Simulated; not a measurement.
# The stack of 1T-ZrS2 under arsenene, shifted by two thirds of the diagonal between two gates, part 3 of 3

Aim: screening and gap of the neutral stack of 1T-ZrS2 under arsenene, shifted by two thirds of the diagonal between oppositely charged gates.

Plane-wave DFT, PBEsol-D3(BJ), built-in PAW.

So far, gap along the path (eV): step 3 (gated layer, displacement field 0, start network) 0.466; step 4 (displacement field 0.543 V/nm) 0.439; step 5 (displacement field 1.09 V/nm) 0.412; step 6 (displacement field 2.17 V/nm) 0.362; step 7 (displacement field 4.34 V/nm) 0.274.

## Step 9: A changed input

This step: plane-wave DFT, PBEsol-D3(BJ), built-in PAW.

An input spoilt on purpose, to show how the run answers: it repeats the earlier run at 0.543 V/nm with kpoints.mp_grid.grid from [48, 48, 1] to [48, 47, 2], and scf.max_iter set to 50.

The input, input.yaml:

```yaml
crystal:
  lattice:
    - [3.5627843031, 0.0, 0.0]
    - [-1.7813921516, 3.0854617147, 0.0]
    - [0.0, 0.0, 45.1943175468]
  atoms:
    - { symbol: S, position: [0.6666666667, 0.3333333333, 0.4159814999] }
    - { symbol: Zr, position: [0.0, 0.0, 0.4487215482] }
    - { symbol: S, position: [0.3333333333, 0.6666666667, 0.4813673163] }
    - { symbol: As, position: [0.3333333333, 0.6666666667, 0.5534255046] }
    - { symbol: As, position: [0.0, 0.0, 0.5840185001] }
  periodic: [true, true, false]
  symmetry: { detect: true }
kpoints:
  mp_grid: { grid: [48, 47, 2] }
  band_path:
    path: [[0, 0, 0], [0.5, 0, 0], [0.33333333, 0.33333333, 0], [0, 0, 0]]
    npoints: 16
hamiltonian:
  xc: pbesol
  dispersion: d3bj
scf:
  occupations: { method: fermi_dirac, width: 0.05 }
  convergence: { dr2_threshold: 1.0e-10 }
  max_iter: 50
output:
  forces: true
  eigenvalues: true
  write_potential: true
  write_density: true
  volumetric_format: npy
external_charges:
  - { charge: 0, barrier: 10, axis: 3, height: 28.894, sigma: 0.25 }
  - { charge: -0.003298, axis: 3, height: 30.394, sigma: 0.33 }
  - { charge: 0, barrier: 10, axis: 3, height: 16.3, sigma: 0.25 }
  - { charge: 0.003298, axis: 3, height: 14.8, sigma: 0.33 }
```

Command:

```
dft run input.yaml --threads 8 --pin off --max-ram 12288MiB --backend cpu --events-out ev --progress --plain --runs-dir out
```

Numbers of over 12 decimals in the logs are rounded to 6 here.

What it wrote:

```text
Warning: crystal.symmetry: narrowed to the stabiliser of the k-point mesh — unitary ops 6 → 1; excluded 5 operations that carry a point of the 48×47×2 mesh (shift [0, 0, 0]) off the mesh (the run samples exactly the mesh kpoints.mp_grid names, as under crystal.symmetry.detect: false, and its converged state has the mesh's symmetry, not the crystal's; ε∞, the Born charges and the force constants of a linear response (`dielectric:` by the response, `phonons.method: dfpt`) are averaged over those of the crystal's operations that the state keeps within a tolerance, where `mesh_tensors`, `unaveraged_element` or `gamma_mean_max_change_ev_ang2` stands beside them; [rest of the remark cut]
Engine: dft, aarch64-unknown-linux-gnu
Pseudopotentials: kind: paw
Pseudopotential: S, paw, valence charge 6, recommended cutoff 420 eV (normal), S.paw
Pseudopotential: Zr, paw, valence charge 12, recommended cutoff 420 eV (normal), Zr.paw
Pseudopotential: As, paw, valence charge 15, recommended cutoff 420 eV (normal), As.paw
Functional definition: PBEsol
  exchange = pbesol_x
  correlation = pbesol_c
name one with --spill-dir DIR, on a local disk that has 2.06 GiB free on top of a fifth of its size, which is kept free (a 1 TiB disk: 206.86 GiB free)
with nothing else changed it takes a maximum of at least 12.62 GiB, with nothing to spare, and 13.88 GiB leaves up to a tenth: --max-ram 13.88GiB where that set the maximum, else more of the term that did, and with no share typed, where 13.88 GiB is over 0.88 of the host's memory or its container's limit, a share of 0.88 or more that holds the maximum too (--max-ram-frac F), where one does; The budget is ten eleventh [...]
```

The job ended after 31 s (8 threads of Arm Neoverse V2, shared host; peak memory 1.5 GiB).

The program refused the input before any cycle.

The fault put into the input: a mesh that breaks the symmetry.

## Step 10: A changed input: scf.eigensolver.kind = "davidson"

Another changed input: it repeats the earlier run at 0.543 V/nm with scf.eigensolver.kind to davidson.

Edit input.yaml of step 9 so:

```diff
@@ -14,3 +14,3 @@
 kpoints:
-  mp_grid: { grid: [48, 47, 2] }
+  mp_grid: { grid: [48, 48, 1] }
   band_path:
@@ -24,3 +24,3 @@
   convergence: { dr2_threshold: 1.0e-10 }
-  max_iter: 50
+  eigensolver: { kind: davidson }
 output:
```

What it wrote:

```text
[...]
Crystal: 5 atoms, lattice volume = 496.814 Å³
Basis set: ecut = 420 eV, 9565 PW (Γ), exchange–correlation on 48×48×640 points (8 copies of the dense FFT grid, shifted against one another)
Bands: 33, of which v1, the nominal top of the filled ones, is band 27 counted from 1 (26 counted from 0)
Symmetry: 6 space group operations
[...]
k-points: 217 of 2304 (time reversal used)
[...]
SCF iter   9: F=—  HF=-15530.078888 eV  |F-HF|=—  |Δ(HF+E_count)|=   7.97e-5  Δρ=7.01e-5  dr2=5.70e-5  ethr=1.46e-7  ⟨swp⟩=4.5  Hψ=29389  notcnv=0  defer=13
eigensolver tolerance schedule: the retry pair's looser diagonalisation over-reported the residual by 0.38 of it (diagonalisation noise at 0.42 of the residual, at the tolerance the schedule requests for it); recorded, not acted on — ethr = c·dr2/N_el stays at c = 1.0e-1
SCF iter  10: F=—  HF=-15530.078907 eV  |F-HF|=—  |Δ(HF+E_count)|=   1.83e-5  Δρ=2.71e-5  dr2=6.09e-6  ethr=1.06e-7  ⟨swp⟩=3.6  Hψ=14663  notcnv=0  defer=15
[...]
SCF iter  15: F=-15530.078974 eV  HF=-15530.078974 eV  |F-HF|=1.28e-9  |Δ(HF+E_count)|=  8.35e-10  Δρ=8.98e-8  dr2=7.73e-11  ethr=3.90e-12  ⟨swp⟩=3.7  Hψ=15060  notcnv=0  defer=2
SCF 1 converged in 15 iterations: F = -15530.078974 eV  dr2 = 7.73e-11
  Residual-converged pass: ⟨swp⟩=9.9  Hψ=45218  notcnv=0  max |occ|·‖R‖ = 1.0e-8 eV (tolerance 1.0e-8 eV)  dr2=8.60e-11  dr2_onsite=1.93e-11  max |Δocc| = 3.2e-9
[...]
SCF converged after 15 iterations
Free energy (F): -15530.078974 eV
[...]
Internal energy: -15530.078277 eV  (E = F + TS)
E sigma→0 (E₀):  -15530.078625 eV
Entropy (-TS):   -0.000697 eV (-0.139 meV/atom)
Fermi energy:    -5.141607 eV
[...]
--- Forces (eV/Å), atoms and charges each counted from 1 ---
  atom   1  S      0.00000000     0.00000000     0.07061866
  atom   2  Zr     0.00000000    -0.00000000     0.02364190
  atom   3  S     -0.00000000    -0.00000000    -0.00364196
  atom   4  As     0.00000000     0.00000000    -0.01891839
  atom   5  As    -0.00000000     0.00000000    -0.15050017
  external charge   1     0.00000000     0.00000000     0.16845007
  external charge   2     0.00000000     0.00000000    -0.00009017
  external charge   3     0.00000000     0.00000000    -0.08965094
  external charge   4     0.00000000     0.00000000     0.00008929
  max |Σ_I F_I| component, the external charges' with the atoms': 1.69e-6 eV/Å
--- Band table (eV; the first three rows and the last of 217) ---
  k-point 0: bands = [... 23 lower, -5.7854, -5.5674, -5.3948, -5.3948, -4.1395, -4.1395, -3.4504, -3.0394, ... 2 higher]
  k-point 1: bands = [... 23 lower, -5.8026, -5.5709, -5.4668, -5.4099, -4.1303, -4.1192, -3.4146, -2.9964, ... 2 higher]
  k-point 2: bands = [... 23 lower, -5.8514, -5.7001, -5.5349, -5.4538, -4.1087, -4.0611, -3.3413, -2.8681, ... 2 higher]
  k-point 216: bands = [... 23 lower, -7.7936, -7.6667, -7.4044, -7.0275, -3.5792, -3.2308, -2.6672, -2.6100, ... 2 higher]
```

Run time: 77 s. Hardware: 8 threads; peak memory 2.2 GiB; 10 min of CPU time.

Numbers from this step:

| Quantity | Value |
| --- | --- |
| energy at zero smearing | -15530.0786 eV |
| gap along the path | 0.4387 eV |
| smallest direct gap along the path | 1.090 eV |
| gap, the smaller of path and mesh | 0.4387 eV |
| potential beyond the upper barrier and gate, less the barrier, from the Fermi level | 4.922 eV |

The electronic bands at the labelled points (eV, zero at the Fermi level of the run, which the smearing sets inside the gap):

```tsv
point	band 24	band 25	band 26	band 27	band 28	band 29	band 30	band 31
Γ	-0.64	-0.43	-0.25	-0.25	1.00	1.00	1.69	2.10
halfway	-1.56	-1.56	-1.44	-0.41	0.68	1.47	2.28	2.62
M	-2.34	-2.22	-1.58	-1.58	0.19	1.71	2.86	3.01
halfway	-2.74	-2.60	-2.26	-1.60	1.03	2.29	2.84	2.99
K	-2.65	-2.53	-2.26	-1.89	1.56	1.91	2.47	2.53
halfway	-2.63	-2.35	-1.51	-0.43	1.38	1.60	2.58	3.10
Γ	-0.64	-0.43	-0.25	-0.25	1.00	1.00	1.69	2.10
```

Force by atom:

```tsv
atom	x (eV/Å)	y (eV/Å)	z (eV/Å)	size
S1	0.000	0.000	0.071	0.071
Zr2	0.000	0.000	0.024	0.024
S3	0.000	0.000	-0.004	0.004
As4	0.000	0.000	-0.019	0.019
As5	0.000	0.000	-0.151	0.151
```

```tsv
quantity	this run	earlier run	difference
gap along the path (eV)	0.4387	0.4387	5.6e-17
smallest direct gap along the path (eV)	1.090	1.090	-2.0e-6
potential beyond the upper barrier and gate, less the barrier, from the Fermi level (eV)	4.922	4.922	0
```

Nothing in the table moves by 0.01 in its unit. The run took 15 SCF cycles against 16.

On this path the gap is indirect, 0.44 eV, with the valence top at Γ and the conduction bottom at M. The least direct gap is 1.09 eV.

## Step 11: Outcome

```json
{
 "gap with uncharged gates": "0.466 eV",
 "electrostatic distance between the gates": "6.43 Å",
 "geometric distance between the gates": "15.6 Å",
 "gap at 4.34 V/nm": "0.274 eV"
}
```

The gap goes from 0.47 to 0.27 eV at 4.3 V/nm. The layers screen the field: the voltage is that of a vacuum gap 9.2 Å narrower than the real distance. The gates are charged sheets behind model barriers, not atoms. Gaps are the smaller of those on the path and on the mesh; band edges between these points would make them smaller still. Spin-orbit coupling is left out. With this functional, D3(BJ) tends to leave the relaxed cell short of measured lattice constants, by some per cent.

[Logs are printed without paths, hosts, clocks, repeated set-up lines and the standing remarks that a program may print on its own settings, such as how far it seeks lower states.]

[Hosts, paths, dates, database ids (printed as entryN), source tags and the programs' standing remarks are cut or masked in the printed files.]

[Maps of the electrostatic potential energy from the program leave out the sawtooth potential of an applied field or a dipole correction, so their vacuum need not be flat; planar profiles and work functions include it.]
